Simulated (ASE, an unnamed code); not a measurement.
# Hcp Sc, an end member of the Hf–Sc series (64 atoms) in motion

Aim: follow hcp Sc, an end member of the Hf–Sc series (64 atoms) for a short time with forces from DFT, then look at structure and electrons in the last frame.

Program: the unnamed code. Level of theory: Kohn-Sham DFT, PBE, PAW (set soft_2), plane waves. Results are calculated unless marked as measured.

### 1. The structure

The cell holds 64 atoms: 64 Sc. Its edges and angles: a = 13.236 Å, b = 13.236 Å, c = 10.546 Å, α = 90.0°, β = 90.0°, γ = 120.0°. It derives from Sc. Hcp Hf, 4 x 4 x 2 conventional cells, 64 of 64 Hf sites given to Sc at random (x = 1.000), lattice by Vegard's rule (a = 3.309 Å, c = 5.273 Å); not relaxed, displaced by a Gaussian of 0.02 Å.

### 2. Single point at the start

A single point comes first, to see the forces before anything moves.

input.yaml

```yaml
crystal:
  lattice:
    - [13.236, 0.0, 0.0]
    - [-6.618, 11.46271, 0.0]
    - [0.0, 0.0, 10.546]
  atoms:
    - { symbol: Sc, position: [0.99964, 0.00143, 0.00021] }
    - { symbol: Sc, position: [0.08433, 0.16578, 0.246] }
    - { symbol: Sc, position: [0.00142, 0.99997, 0.50279] }
    - { symbol: Sc, position: [0.08328, 0.16408, 0.74996] }
    - { symbol: Sc, position: [0.99944, 0.24964, 0.99911] }
    - { symbol: Sc, position: [0.08163, 0.41542, 0.24836] }
    - { symbol: Sc, position: [0.00037, 0.25155, 0.49867] }
    - { symbol: Sc, position: [0.08213, 0.4137, 0.74978] }
    - { symbol: Sc, position: [0.00257, 0.5003, 6.0e-05] }
    - { symbol: Sc, position: [0.08349, 0.66547, 0.25256] }
    - { symbol: Sc, position: [0.99957, 0.50027, 0.49726] }
    - { symbol: Sc, position: [0.083, 0.66644, 0.74957] }
    - { symbol: Sc, position: [0.99831, 0.74829, 0.99905] }
    - { symbol: Sc, position: [0.08119, 0.91455, 0.24856] }
    - { symbol: Sc, position: [0.0029, 0.75038, 0.49871] }
    - { symbol: Sc, position: [0.08178, 0.91462, 0.75034] }
    - { symbol: Sc, position: [0.24869, 0.00111, 0.00288] }
    - { symbol: Sc, position: [0.33284, 0.16694, 0.25285] }
    - { symbol: Sc, position: [0.24931, 0.99975, 0.50131] }
    - { symbol: Sc, position: [0.33264, 0.16509, 0.74965] }
    - { symbol: Sc, position: [0.24996, 0.25001, 0.00137] }
    - { symbol: Sc, position: [0.33302, 0.41826, 0.24709] }
    - { symbol: Sc, position: [0.24814, 0.2483, 0.50137] }
    - { symbol: Sc, position: [0.33424, 0.41539, 0.75054] }
    - { symbol: Sc, position: [0.24778, 0.50211, 0.99824] }
    - { symbol: Sc, position: [0.33445, 0.66948, 0.25041] }
    - { symbol: Sc, position: [0.25124, 0.50143, 0.4977] }
    - { symbol: Sc, position: [0.33442, 0.66778, 0.74829] }
    - { symbol: Sc, position: [0.249, 0.7483, 0.99946] }
    - { symbol: Sc, position: [0.33285, 0.91703, 0.24978] }
    - { symbol: Sc, position: [0.25097, 0.75095, 0.49693] }
    - { symbol: Sc, position: [0.33578, 0.91588, 0.75047] }
    - { symbol: Sc, position: [0.49929, 0.99966, 0.00099] }
    - { symbol: Sc, position: [0.58282, 0.16878, 0.24957] }
    - { symbol: Sc, position: [0.50267, 0.00242, 0.50465] }
    - { symbol: Sc, position: [0.58633, 0.17078, 0.74897] }
    - { symbol: Sc, position: [0.50043, 0.24751, 0.00125] }
    - { symbol: Sc, position: [0.58569, 0.41757, 0.25014] }
    - { symbol: Sc, position: [0.50034, 0.25149, 0.49824] }
    - { symbol: Sc, position: [0.58095, 0.41594, 0.75096] }
    - { symbol: Sc, position: [0.49928, 0.50028, 0.99798] }
    - { symbol: Sc, position: [0.5833, 0.66542, 0.2491] }
    - { symbol: Sc, position: [0.49963, 0.50031, 0.50017] }
    - { symbol: Sc, position: [0.582, 0.66638, 0.74888] }
    - { symbol: Sc, position: [0.50111, 0.75061, 0.00178] }
    - { symbol: Sc, position: [0.58323, 0.91737, 0.25139] }
    - { symbol: Sc, position: [0.49999, 0.75038, 0.50079] }
    - { symbol: Sc, position: [0.58354, 0.917, 0.75162] }
    - { symbol: Sc, position: [0.7488, 5.0e-05, 0.00077] }
    - { symbol: Sc, position: [0.83377, 0.16834, 0.25337] }
    - { symbol: Sc, position: [0.75159, 0.00235, 0.50058] }
    - { symbol: Sc, position: [0.83581, 0.16931, 0.74927] }
    - { symbol: Sc, position: [0.74882, 0.25097, 0.00444] }
    - { symbol: Sc, position: [0.83424, 0.41716, 0.25199] }
    - { symbol: Sc, position: [0.74855, 0.2509, 0.49682] }
    - { symbol: Sc, position: [0.83001, 0.41332, 0.75182] }
    - { symbol: Sc, position: [0.74721, 0.50014, 0.99898] }
    - { symbol: Sc, position: [0.83412, 0.66715, 0.24934] }
    - { symbol: Sc, position: [0.75035, 0.50169, 0.50108] }
    - { symbol: Sc, position: [0.82984, 0.66583, 0.75082] }
    - { symbol: Sc, position: [0.74741, 0.74876, 4.0e-05] }
    - { symbol: Sc, position: [0.83215, 0.91374, 0.25076] }
    - { symbol: Sc, position: [0.74859, 0.75087, 0.49928] }
    - { symbol: Sc, position: [0.83529, 0.9156, 0.75097] }
kpoints:
  mp_grid: { grid: [1, 1, 1] }
hamiltonian:
  xc: pbe
scf:
  occupations: { method: cold, width: 0.15 }
output:
  forces: true
```

Command:

```
$ dft run input.yaml --threads 16 --pin off --max-ram 31232MiB --backend cpu --events-out ev --progress --plain --runs-dir out
```

Numbers of over 12 decimals in the logs are rounded to 6 here.

The program printed:

```text
Engine: dft, aarch64-unknown-linux-gnu
Pseudopotentials: kind: paw
Pseudopotential: Sc, paw, valence charge 11, recommended cutoff 420 eV (normal), Sc.paw
Functional definition: PBE
  parameter kappa = 0.804
  parameter beta = 0.066725
  exchange = pbe_x(kappa = kappa, mu = beta*pi^2/3)
  correlation = pbe_c(beta = beta)
Crystal: 64 atoms, lattice volume = 1600.044 Å³
Basis set: ecut = 420 eV, 31331 PW (Γ), exchange–correlation on 180×180×144 points (8 copies of the dense FFT grid, shifted against one another)
Bands: 423, of which v1, the nominal top of the filled ones, is band 352 counted from 1 (351 counted from 0)
Symmetry: 1 space group operations
Space group: P1 (ITA 1), of the structure as read, at distance tolerance 1.2e-4 Å
k-points: 1
Non-local potential: Sc, projectors of the file, l = 0: 3, l = 1: 2, l = 2: 3, l = 3: 1
PAW form: soft (Blöchl's): semilocal exchange-correlation on the pseudo side does not see the compensation charge
PAW one-centre angular grid: Sc, 590 points (default); XC on 64 Gauss nodes
Initial density: superposition of atomic densities (neutral atoms: chi_scale 0, normalization atom), corrected by the library's trained network
Initial wavefunctions: pseudopotential atomic-orbital guess
Functional: x = pbe(κ = 0.804, μ = 0.219515), c = pbe(β = 0.066725)
SCF iter   1: F=—  HF=-136692.434328 eV  |F-HF|=—  |Δ(HF+E_count)|=         —  Δρ=2.90e-3  dr2=1.74e-1  ethr=1.77e-3  ⟨swp⟩=8.0  Hψ=1601  notcnv=0
preconditioner: auto → Kerker (q_TF=auto, 2.379 Å⁻¹)  [metal: Δε(μ)=0.045 eV  Ē_g=2.067 eV  σ=0.150 eV  W_gap=0.22  n_scr=354 (ndim 8)  ℏωp=12.9 eV  f_vac=0.000  D(μ)=152.90/eV (n_scr^D=1938)]
SCF iter   2: F=—  HF=-136692.426569 eV  |F-HF|=—  |Δ(HF+E_count)|=   7.76e-3  S|Δr|=    0.00e0  Δρ=1.93e-3  dr2=7.94e-2  ethr=2.47e-5  ⟨swp⟩=3.0  Hψ=580  notcnv=0
SCF iter   3: F=—  HF=-136692.416353 eV  |F-HF|=—  |Δ(HF+E_count)|=   1.02e-2  S|Δr|=    0.00e0  Δρ=8.34e-4  dr2=1.93e-2  ethr=1.13e-5  ⟨swp⟩=2.0  Hψ=498  notcnv=0
SCF iter   4: F=—  HF=-136692.415265 eV  |F-HF|=—  |Δ(HF+E_count)|=   1.09e-3  S|Δr|=    0.00e0  Δρ=2.82e-4  dr2=2.21e-3  ethr=2.75e-6  ⟨swp⟩=3.0  Hψ=512  notcnv=0
SCF iter   5: F=—  HF=-136692.415233 eV  |F-HF|=—  |Δ(HF+E_count)|=   3.23e-5  S|Δr|=    0.00e0  Δρ=1.52e-4  dr2=9.65e-4  ethr=3.14e-7  ⟨swp⟩=8.0  Hψ=1119  notcnv=0
SCF iter   6: F=—  HF=-136692.415192 eV  |F-HF|=—  |Δ(HF+E_count)|=   4.04e-5  S|Δr|=    0.00e0  Δρ=5.43e-5  dr2=1.12e-4  ethr=1.37e-7  ⟨swp⟩=2.0  Hψ=431  notcnv=0
SCF iter   7: F=—  HF=-136692.415125 eV  |F-HF|=—  |Δ(HF+E_count)|=   6.77e-5  S|Δr|=    0.00e0  Δρ=1.81e-5  dr2=1.08e-5  ethr=1.59e-8  ⟨swp⟩=2.0  Hψ=478  notcnv=0
SCF iter   8: F=—  HF=-136692.415239 eV  |F-HF|=—  |Δ(HF+E_count)|=   1.15e-4  S|Δr|=    0.00e0  Δρ=5.84e-6  dr2=1.21e-6  ethr=1.54e-9  ⟨swp⟩=2.0  Hψ=518  notcnv=0
SCF iter   9: F=-136692.415239 eV  HF=-136692.415239 eV  |F-HF|=5.24e-8  |Δ(HF+E_count)|=   3.36e-8  S|Δr|=    0.00e0  Δρ=1.60e-6  dr2=8.61e-8  ethr=1.42e-11  ⟨swp⟩=4.0  Hψ=1415  notcnv=0
SCF 1 converged in 9 iterations: F = -136692.415239 eV  dr2 = 8.61e-8
  greatest PAW one-centre occupation: 0.998 electrons in one spin orbital (limit 2), on the Sc atom at site 33 (counted from 0), in its partial waves of l = 0
SCF converged after 9 iterations
Stability not checked: this state was not tested for a lower state beside it, because cold or Methfessel-Paxton smearing, or corrected tetrahedra, fill the levels in a way that the test cannot read (fill_not_monotonic; see scf.lower_state_search)
Free energy (F): -136692.415239 eV
Harris-Foulkes:  -136692.415239 eV  (|F-HF|=5.24e-8)
Internal energy: -136691.754485 eV  (E = F + TS)
E sigma→0 (E₀):  -136692.194988 eV
Entropy (-TS):   -0.660754 eV (-10.324 meV/atom)
Fermi energy:    9.179882 eV
Step filling:    the computed levels leave a gap of 0.0015 eV = 0.0 smearing widths at the electron count; against every level under it full and every level over it empty, smearing changes F+E_penalty+E_count by -448.059 meV and its σ→0 estimate by -227.808 meV
--- Per-component energies (eV) ---
  E_band       = -10956.115019
  E_kinetic    = 16635.543991
  E_local      = -54310.745884  (includes V_loc(G=0)·N_el)
  E_nonlocal   = 5309.407028
  E_hartree    = 18527.368234
  E_xc         = -6652.262672
  E_vxc        = -8231.802633  (∫ρ·V_xc dr)
  E_paw        = -61142.753544  (= ΣΔE_a)
  E_vpaw       = -7413.244882  (= ΣTr[D̂ρ^β])
  E_aug_tail   = 0.000679  (compensation charges beyond the density's cutoff)
  E_ewald      = -55058.312316
  E_smearing   = -0.660754  (= −TS)
  E_closure    = 0.000000  (closes the sum)
  Σ components = -136692.415239   (vs F -136692.415239, Δ=0.00e0)
--- Forces (eV/Å), atoms counted from 1 ---
  atom   1  Sc     0.02143331    -0.15791431    -0.02645396
  atom   2  Sc    -0.10244473     0.00396204     0.21908811
  atom   3  Sc    -0.09122486    -0.03541383    -0.17887228
  atom   4  Sc    -0.05439135     0.10169415     0.03608330
  atom   5  Sc    -0.01440266     0.02335143     0.03235962
  atom   6  Sc     0.10715016     0.07423430     0.01963189
  atom   7  Sc     0.06734869    -0.05341001     0.01674649
  atom   8  Sc     0.03986375     0.17460088    -0.07551517
  atom   9  Sc    -0.25190907    -0.05091669    -0.02785744
  atom  10  Sc    -0.00989847     0.05653376    -0.20515647
  atom  11  Sc     0.03711053    -0.04680991     0.20478728
  atom  12  Sc     0.02319010    -0.08666406    -0.05081309
  atom  13  Sc     0.00796969     0.04092949     0.03655610
  atom  14  Sc     0.07648668     0.07405174     0.08392597
[...]
atom  63  Sc     0.12472430    -0.01503913     0.02825556
  atom  64  Sc    -0.21312477     0.05619876    -0.00192000
  max |Σ_I F_I| component: 1.83e-6 eV/Å
```

Elapsed: 6.8 s, on 16 threads of Arm Neoverse V2, shared host; peak memory 2.3 GiB; 95 s of CPU time.

In the SCF lines HF is the Harris–Foulkes energy and dr2 the Hartree energy of the density residual, in eV; the loop may stop once dr2 is under the threshold and the program's other checks hold. Hψ counts applications of the Hamiltonian.

Read from the output:

```
free energy            : -136692.4152 eV
free energy per atom   : -2135.8190 eV/atom
SCF cycles             : 9
r.m.s. force component : 0.09035 eV/Å
longest force          : 0.2684 eV/Å
Fermi energy           : 9.18 eV
```

The r.m.s. force component of 0.090 eV/Å sets the starting point.

Length of the force by element:

| element | coordination | atoms | mean length of the force (eV/Å) | spread | least | most |
| --- | --- | --- | --- | --- | --- | --- |
| Sc | all | 64 | 0.144 | 0.0618 | 0.0299 | 0.268 |

### 3. Dynamics started at 300 K

A Nosé–Hoover thermostat steers the temperature while disturbing the dynamics little. The time step is 2.0 fs.

Edit input.yaml of step 2 so:

```diff
@@ -15 +15,8 @@
   forces: true
+md:
+  timestep: 2.0
+  n_steps: 82
+  ensemble: nvt_nose_hoover
+  temperature: 300
+  initial_velocities: maxwell_boltzmann
+  seed: 560
```

The program printed:

```text
Warning: md: disabling space-group detection — thermal motion breaks the input geometry's symmetry, so no spatial operation reduces the k-mesh or symmetrises the density; time reversal is kept, so that k and −k are solved as one point where they differ and the mesh holds both, and exact exchange and, on two spinor components, a DFT+U term hold to it where the run has them: [...]
[...]
Crystal: 64 atoms, lattice volume = 1600.044 Å³
Basis set: ecut = 420 eV, 31331 PW (Γ), exchange–correlation on 180×180×144 points (8 copies of the dense FFT grid, shifted against one another)
Bands: 423, of which v1, the nominal top of the filled ones, is band 352 counted from 1 (351 counted from 0)
Symmetry: 1 space group operations
k-points: 1
[...]
SCF iter   1: F=—  HF=-136692.434325 eV  |F-HF|=—  |Δ(HF+E_count)|=         —  Δρ=2.90e-3  dr2=1.74e-1  ethr=1.77e-3  ⟨swp⟩=8.0  Hψ=1601  notcnv=0
[...]
SCF iter  10: F=-136692.415239 eV  HF=-136692.415239 eV  |F-HF|=4.71e-9  |Δ(HF+E_count)|=   1.11e-9  S|Δr|=    0.00e0  Δρ=4.28e-7  dr2=6.29e-9  ethr=9.09e-12  ⟨swp⟩=4.0  Hψ=938  notcnv=0
SCF 1 converged in 10 iterations: F = -136692.415239 eV  dr2 = 6.29e-9
[...]
md step     0: t =     0.00 fs  T =   300.0 K  F+E_penalty+E_count = -136692.41523935 eV  E_kin = 2.443014 eV  conserved = -136689.97222538 eV  (10 SCF iters)
[...]
md step     1: t =     2.00 fs  T =   298.4 K  F+E_penalty+E_count = -136692.40228721 eV  E_kin = 2.430078 eV  conserved = -136689.97221053 eV  (8 SCF iters)
[...]
md step     2: t =     4.00 fs  T =   294.6 K  F+E_penalty+E_count = -136692.37153759 eV  E_kin = 2.399378 eV  conserved = -136689.97217410 eV  (8 SCF iters)
md step     3: t =     6.00 fs  T =   288.8 K  F+E_penalty+E_count = -136692.32357989 eV  E_kin = 2.351526 eV  conserved = -136689.97211706 eV  (8 SCF iters)
md step     4: t =     8.00 fs  T =   280.9 K  F+E_penalty+E_count = -136692.25933254 eV  E_kin = 2.287473 eV  conserved = -136689.97204047 eV  (8 SCF iters)
md step     5: t =    10.00 fs  T =   271.2 K  F+E_penalty+E_count = -136692.18002433 eV  E_kin = 2.208490 eV  conserved = -136689.97194601 eV  (3 SCF iters)
md step     6: t =    12.00 fs  T =   259.9 K  F+E_penalty+E_count = -136692.08716919 eV  E_kin = 2.116134 eV  conserved = -136689.97183622 eV  (2 SCF iters)
md step     7: t =    14.00 fs  T =   247.1 K  F+E_penalty+E_count = -136691.98253463 eV  E_kin = 2.012217 eV  conserved = -136689.97171245 eV  (3 SCF iters)
md step     8: t =    16.00 fs  T =   233.2 K  F+E_penalty+E_count = -136691.86810452 eV  E_kin = 1.898764 eV  conserved = -136689.97157657 eV  (2 SCF iters)
md step     9: t =    18.00 fs  T =   218.3 K  F+E_penalty+E_count = -136691.74603706 eV  E_kin = 1.777961 eV  conserved = -136689.97143200 eV  (3 SCF iters)
md step    10: t =    20.00 fs  T =   202.9 K  F+E_penalty+E_count = -136691.61861871 eV  E_kin = 1.652115 eV  conserved = -136689.97128234 eV  (8 SCF iters)
md step    11: t =    22.00 fs  T =   187.1 K  F+E_penalty+E_count = -136691.48821537 eV  E_kin = 1.523597 eV  conserved = -136689.97113119 eV  (2 SCF iters)
md step    12: t =    24.00 fs  T =   171.3 K  F+E_penalty+E_count = -136691.35722139 eV  E_kin = 1.394793 eV  conserved = -136689.97098064 eV  (3 SCF iters)
md step    13: t =    26.00 fs  T =   155.7 K  F+E_penalty+E_count = -136691.22800773 eV  E_kin = 1.268053 eV  conserved = -136689.97083341 eV  (2 SCF iters)
md step    14: t =    28.00 fs  T =   140.7 K  F+E_penalty+E_count = -136691.10287132 eV  E_kin = 1.145639 eV  conserved = -136689.97069437 eV  (3 SCF iters)
md step    15: t =    30.00 fs  T =   126.4 K  F+E_penalty+E_count = -136690.98398597 eV  E_kin = 1.029684 eV  conserved = -136689.97056649 eV  (2 SCF iters)
md step    16: t =    32.00 fs  T =   113.2 K  F+E_penalty+E_count = -136690.87335590 eV  E_kin = 0.922148 eV  conserved = -136689.97045201 eV  (3 SCF iters)
md step    17: t =    34.00 fs  T =   101.3 K  F+E_penalty+E_count = -136690.77277415 eV  E_kin = 0.824781 eV  conserved = -136689.97035346 eV  (2 SCF iters)
md step    18: t =    36.00 fs  T =    90.8 K  F+E_penalty+E_count = -136690.68378608 eV  E_kin = 0.739092 eV  conserved = -136689.97027293 eV  (2 SCF iters)
md step    19: t =    38.00 fs  T =    81.8 K  F+E_penalty+E_count = -136690.60765968 eV  E_kin = 0.666326 eV  conserved = -136689.97021198 eV  (3 SCF iters)
md step    20: t =    40.00 fs  T =    74.6 K  F+E_penalty+E_count = -136690.54536238 eV  E_kin = 0.607442 eV  conserved = -136689.97017154 eV  (7 SCF iters)
md step    21: t =    42.00 fs  T =    69.1 K  F+E_penalty+E_count = -136690.49754552 eV  E_kin = 0.563107 eV  conserved = -136689.97015173 eV  (3 SCF iters)
md step    22: t =    44.00 fs  T =    65.5 K  F+E_penalty+E_count = -136690.46453662 eV  E_kin = 0.533687 eV  conserved = -136689.97015245 eV  (2 SCF iters)
md step    23: t =    46.00 fs  T =    63.8 K  F+E_penalty+E_count = -136690.44633992 eV  E_kin = 0.519245 eV  conserved = -136689.97017334 eV  (3 SCF iters)
[...]
md step    75: t =   150.00 fs  T =   220.7 K  F+E_penalty+E_count = -136691.18464991 eV  E_kin = 1.797049 eV  conserved = -136689.97112504 eV  (3 SCF iters)
md step    76: t =   152.00 fs  T =   224.0 K  F+E_penalty+E_count = -136691.19783176 eV  E_kin = 1.824159 eV  conserved = -136689.97115834 eV  (2 SCF iters)
md step    77: t =   154.00 fs  T =   226.7 K  F+E_penalty+E_count = -136691.20541895 eV  E_kin = 1.845882 eV  conserved = -136689.97118216 eV  (3 SCF iters)
md step    78: t =   156.00 fs  T =   228.6 K  F+E_penalty+E_count = -136691.20689073 eV  E_kin = 1.861640 eV  conserved = -136689.97119801 eV  (2 SCF iters)
md step    79: t =   158.00 fs  T =   229.8 K  F+E_penalty+E_count = -136691.20189130 eV  E_kin = 1.871025 eV  conserved = -136689.97120471 eV  (2 SCF iters)
md step    80: t =   160.00 fs  T =   230.1 K  F+E_penalty+E_count = -136691.19023918 eV  E_kin = 1.873803 eV  conserved = -136689.97119862 eV  (8 SCF iters)
md step    81: t =   162.00 fs  T =   229.6 K  F+E_penalty+E_count = -136691.17193129 eV  E_kin = 1.869921 eV  conserved = -136689.97117949 eV  (3 SCF iters)
[...]
md step    82: t =   164.00 fs  T =   228.3 K  F+E_penalty+E_count = -136691.14714212 eV  E_kin = 1.859505 eV  conserved = -136689.97114977 eV  (8 SCF iters)
NSCF: frozen V_eff on 1 k-points
the band table was solved once a step of the walk had ended and its energy, with any forces and stress, was formed, with the checks that follow a solve (1278 applications of the Hamiltonian). They found nothing against the state; the energy, forces and stress were not computed again (output.eigenvalues in the input reference)
SCF converged after 8 iterations
[...]
Free energy (F): -136691.147142 eV
[...]
Internal energy: -136690.674304 eV  (E = F + TS)
E sigma→0 (E₀):  -136690.989529 eV
Entropy (-TS):   -0.472838 eV (-7.388 meV/atom)
Fermi energy:    9.170051 eV
[...]
--- Forces (eV/Å), atoms counted from 1 ---
  atom   1  Sc    -0.41087151     0.29545721     0.39735288
  atom   2  Sc    -0.31146434    -0.10816149     0.46310588
  atom   3  Sc    -0.47184362    -0.33709815    -0.27390112
  atom   4  Sc     0.13198967     0.21417520     0.21139130
  atom   5  Sc    -0.46462403     0.14912516    -0.10388742
  atom   6  Sc     0.08321104     0.07373669    -0.39456223
  atom   7  Sc    -0.26549528     0.08909307    -0.05094978
  atom   8  Sc     0.24332341     0.28216519    -0.02639137
  atom   9  Sc    -0.50668558    -0.15656534     0.15480426
  atom  10  Sc     0.36751634    -0.05206159    -0.32018748
  atom  11  Sc    -0.06288254    -0.36613135     0.15834041
  atom  12  Sc     0.03335596    -0.12495858    -0.02860854
  atom  13  Sc     0.01655292    -0.53744407     0.12289260
  atom  14  Sc    -0.56204808    -0.04822871     0.13976815
[...]
atom  63  Sc    -0.28792343    -0.12124862    -0.02746924
  atom  64  Sc    -0.02493673     0.38449050    -0.00290847
  max |Σ_I F_I| component: 3.46e-6 eV/Å
--- Band table (eV) ---
[...]
--- MD trajectory: 82 steps, t = 0.0 → 164.0 fs ---
  final state: T = 228.3 K   F+E_penalty+E_count = -136691.14714212 eV   E_kin = 1.859505 eV
  conserved energy: peak-to-peak 2.074e-3 eV (3.240e-5 eV/atom) over 164.0 fs
```

It took 4.8 min on 16 threads; peak memory 2.4 GiB.

The program notes that it switched symmetry off.

The trajectory, sampled:

| time (fs) | T (K) | potential (meV/atom) | conserved (meV/atom) |
| --- | --- | --- | --- |
| 0.0 | 300 | 0.0 | 0.00 |
| 10.0 | 271 | 3.7 | 0.00 |
| 22.0 | 187 | 14.5 | 0.02 |
| 32.0 | 113 | 24.1 | 0.03 |
| 44.0 | 66 | 30.5 | 0.03 |
| 54.0 | 74 | 29.8 | 0.03 |
| 66.0 | 126 | 23.9 | 0.02 |
| 76.0 | 174 | 18.8 | 0.01 |
| 88.0 | 204 | 16.2 | 0.01 |
| 98.0 | 200 | 17.7 | 0.02 |
| 110.0 | 179 | 21.3 | 0.02 |
| 120.0 | 168 | 23.3 | 0.03 |
| 132.0 | 179 | 22.8 | 0.03 |
| 142.0 | 203 | 20.7 | 0.02 |
| 154.0 | 227 | 18.9 | 0.02 |
| 164.0 | 228 | 19.8 | 0.02 |

Mean square displacement from the first frame to the last: Sc 0.014 Å².

The mean square displacement, Sc by time lag:

| time lag (fs) | mean square displacement, Sc (Å²) |
| --- | --- |
| 2.0 | 3.8e-5 |
| 4.0 | 1.5e-4 |
| 8.0 | 6.0e-4 |
| 12.0 | 0.00132 |
| 14.0 | 0.00177 |
| 18.0 | 0.00286 |
| 22.0 | 0.00416 |
| 24.0 | 0.00487 |
| 28.0 | 0.00643 |
| 32.0 | 0.00812 |
| 34.0 | 0.00900 |
| 38.0 | 0.0108 |
| 42.0 | 0.0127 |
| 44.0 | 0.0137 |
| 48.0 | 0.0157 |
| 52.0 | 0.0176 |
| 54.0 | 0.0186 |
| 58.0 | 0.0205 |
| 62.0 | 0.0224 |
| 64.0 | 0.0233 |
| 68.0 | 0.0250 |
| 72.0 | 0.0267 |
| 74.0 | 0.0275 |
| 78.0 | 0.0289 |
| 82.0 | 0.0301 |

Over the second half of 164 fs the temperature averages 197 K with swings of 20 K r.m.s. The conserved energy stays within 0.032 meV/atom, peak to peak. The atoms reach a mean square displacement of 0.014 Å² at the end; the farthest move is 0.20 Å. The mean temperature of 197 K lies well off the 300 K of the input, so the thermostat hasn't yet brought the run to equilibrium. The run spans 0.16 ps, too short for its means to be equilibrium values.

(Part 1 of 2 ends here.)

[Logs are printed without paths, hosts, clocks, repeated set-up lines and the standing remarks that a program may print on its own settings, such as how far it seeks lower states.]

[Hosts, paths, dates, database ids (printed as entryN), source tags and the programs' standing remarks are cut or masked in the printed files.]
